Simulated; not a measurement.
# What other settings do to the phonons of NbInSe3 (model cell, started as cubic perovskite with Nb in the octahedra)

Aim: a phonon run on NbInSe3 (model cell, started as cubic perovskite with Nb in the octahedra) at the usual settings, then tests of other inputs against it.

Method: DFT PBE, scalar-relativistic, plane waves, PAW; PAW set soft_1.

Most raw output is cut from this account.

The structure was built from a prototype and need not be the compound's stable phase.

**1. Set-up**

The structure is cubic, space group Pm-3m (No. 221). The conventional cell has a = 5.104 Å, b = 5.104 Å, c = 5.104 Å, α = 90.00°, β = 90.00°, γ = 90.00°. In has 12 Se at 3.61 Å nearest. Nearest to Nb lie 6 Se at 2.55 Å. Se has 2 Nb at 2.55 Å nearest. Farther neighbours and most contacts between anions are not listed.

**2. Modes at Γ**

The cell comes from relaxations at this level that are not shown. The zone centre comes first: it holds the modes that light can see, as far as symmetry allows. No field response is asked, since the mesh shows no gap.

Input file input.yaml:

```yaml
crystal:
  lattice:
    - [5.1035173521, 0.0, 0.0]
    - [0.0, 5.1035173521, 0.0]
    - [0.0, 0.0, 5.1035173521]
  atoms:
    - { symbol: In, position: [0.0, 0.0, 0.0] }
    - { symbol: Nb, position: [0.5, 0.5, 0.5] }
    - { symbol: Se, position: [0.5, 0.5, 0.0] }
    - { symbol: Se, position: [0.5, 0.0, 0.5] }
    - { symbol: Se, position: [0.0, 0.5, 0.5] }
kpoints:
  mp_grid: { grid: [8, 8, 8] }
hamiltonian:
  xc: pbe
  pseudopotentials: { kind: paw, paw: { folder: soft_1 } }
scf:
  occupations: { method: methfessel_paxton, width: 0.2 }
output:
  eigenvalues: true
phonons:
  method: dfpt
```

Started as:

```sh
dft run input.yaml --threads 4 --pin off --max-ram 16384MiB --backend cpu --events-out ev --progress --plain --runs-dir out
```

Run time: 89 s. Hardware: 4 threads of Arm Neoverse V2, shared host; peak memory 2.5 GiB.

This step gave:

```
volume per atom                                         : 26.59 Å³
gap on the k-mesh                                       : 0 eV
sum-rule residual before enforcement                    : 4.37e-5 eV/Å²
point group                                             : m-3m
highest optical mode at the zone centre (no LO-TO term) : 198.4 cm⁻¹
lowest optical zone-centre mode                         : -32.66 cm⁻¹
```

Patterns of degenerate modes are one choice out of their space. Modes at Γ, with each element's share of the kinetic energy (negative means imaginary):

```tsv
mode	frequency (cm⁻¹)	symmetry	In %	Nb %	Se %
1	-32.7	T1u	69	0	30
2	-32.7	T1u	69	0	30
3	-32.7	T1u	69	0	30
4	0.0	acoustic	26	21	53
5	0.0	acoustic	26	21	53
6	0.0	acoustic	26	21	53
7	46.2	T1u	5	66	29
8	46.2	T1u	5	66	29
9	46.2	T1u	5	66	29
10	54.5	T2u	0	0	100
11	54.5	T2u	0	0	100
12	54.5	T2u	0	0	100
13	198.4	T1u	0	13	87
14	198.4	T1u	0	13	87
15	198.4	T1u	0	13	87
```

Displacements in mode 3 (-32.7 cm⁻¹), the largest set to 1:
```
In1 -0.01 -0.03  1.00
Nb2  0.00  0.00 -0.08
Se3  0.00  0.02 -0.32
Se4  0.00  0.01 -0.52
Se5  0.00  0.02 -0.52
```

Displacements in mode 12 (54.5 cm⁻¹), the largest set to 1:
```
In1  0.00  0.00  0.00
Nb2  0.00  0.00  0.00
Se3 -0.30 -1.00  0.00
Se4  0.30  0.00  0.10
Se5  0.00  1.00 -0.10
```

Before it was imposed, the acoustic sum rule was missed by 4.4e-5 eV/Å². Small misses are needed for a sound result but don't prove that mesh and cutoff are converged. The lowest optical mode is imaginary, 32.7i cm⁻¹, so the energy falls along it.

**3. The dispersion**

Stability and thermal properties need the whole zone. Linear response on a 2×2×2 q mesh gives force constants as far as a supercell of that size would.

Changes to input.yaml since step 2:

```diff
@@ -22 +22,8 @@
   method: dfpt
+  qmesh: [2, 2, 2]
+  temperatures: { t_max: 1000, t_step: 50 }
+  qpath:
+    path:
+      - [[0.0, 0.0, 0.0], [0.0, 0.5, 0.0], [0.5, 0.5, 0.0], [0.0, 0.0, 0.0], [0.5, 0.5, 0.5], [0.0, 0.5, 0.0]]
+      - [[0.5, 0.5, 0.5], [0.5, 0.5, 0.0]]
+    npoints: 10
```

It took 7.2 min on 4 threads; peak memory 2.1 GiB.

This step gave:

- sum-rule residual before enforcement: 4.63e-5 eV/Å²
- lowest frequency on the path: -138.6 cm⁻¹
- highest frequency on the path or at a solved wavevector: 270.4 cm⁻¹
- lowest mode on the q mesh (acoustic modes at Γ apart): -138.6 cm⁻¹

Frequencies (cm⁻¹) solved at each irreducible wavevector; negative means imaginary. Frequencies by wavevector, by row:

```tsv
q in reciprocal lattice units	star	mode 1	mode 2	mode 3	mode 4	mode 13	mode 14	mode 15
0 0 0	1	-32.7	-32.7	-32.7	0	198.4	198.4	198.4
0 0 -0.5	3	-22.7	-22.7	-19.6	-19.6	193	193	231.2
0 -0.5 -0.5	3	-61.8	-47.1	-28.3	-28.3	174.8	184.4	251.8
-0.5 -0.5 -0.5	1	-138.6	-138.6	-61.4	-61.4	173.3	173.3	270.3
```

Symmetry leaves 4 wavevectors to solve. The lowest mode among them, the acoustic zeros apart, lies at q = (-0.5, -0.5, -0.5) and is imaginary, 138.6i cm⁻¹, so the energy falls along it.

**4. Test: another q mesh**

The change under test: another q mesh. The response couples k to k + q. Against the base run the input also has a cap on SCF iterations.

Changes to input.yaml since step 3:

```diff
@@ -18,2 +18,3 @@
   occupations: { method: methfessel_paxton, width: 0.2 }
+  max_iter: 100
 output:
@@ -22,3 +23,3 @@
   method: dfpt
-  qmesh: [2, 2, 2]
+  qmesh: [3, 3, 3]
   temperatures: { t_max: 1000, t_step: 50 }
```

The job ended after 24 s (4 threads; peak memory 1.6 GiB).

The run ended with an error after its SCF cycle had converged; no result of it is taken.

The fault put into the input: a q mesh that the k mesh doesn't hold.

**5. Test: response accuracy low**

The change under test: response accuracy low. The key sets when the response loops end.

Changes to input.yaml since step 4:

```diff
@@ -18,3 +18,2 @@
   occupations: { method: methfessel_paxton, width: 0.2 }
-  max_iter: 100
 output:
@@ -23,3 +22,3 @@
   method: dfpt
-  qmesh: [3, 3, 3]
+  qmesh: [2, 2, 2]
   temperatures: { t_max: 1000, t_step: 50 }
@@ -30 +29,2 @@
     npoints: 10
+  response_accuracy: low
```

It took 4.6 min on 4 threads; peak memory 2.1 GiB.

The run was cut off at the time limit after its SCF cycle had converged; no result of it is taken.

The program's message: “Warning:”

**6. Summary of results**

* highest optical mode at the zone centre (no LO-TO term), base: 198 cm⁻¹
* lowest optical zone-centre mode, base: -32.7 cm⁻¹

In words: With another q mesh the run ended with an error: a q mesh that the k mesh doesn't hold. With response accuracy low the run was stopped at its time limit after 275 s, which says nothing on the setting. The base run itself has imaginary modes: it ran to its end, but the structure is not a minimum. With no gap, or one that is small against the smearing, the frequencies hang on the k mesh and the smearing, most of all near Kohn anomalies. The starting cell was built on a prototype and not taken from a measurement, so the phase need not exist. These are harmonic frequencies at zero temperature: anharmonic shifts, linewidths and thermal expansion are left out.

[Logs are printed without paths, hosts, clocks, repeated set-up lines and the standing remarks that a program may print on its own settings, such as how far it seeks lower states.]

[Hosts, paths, dates, database ids (printed as entryN), source tags and the programs' standing remarks are cut or masked in the printed files.]
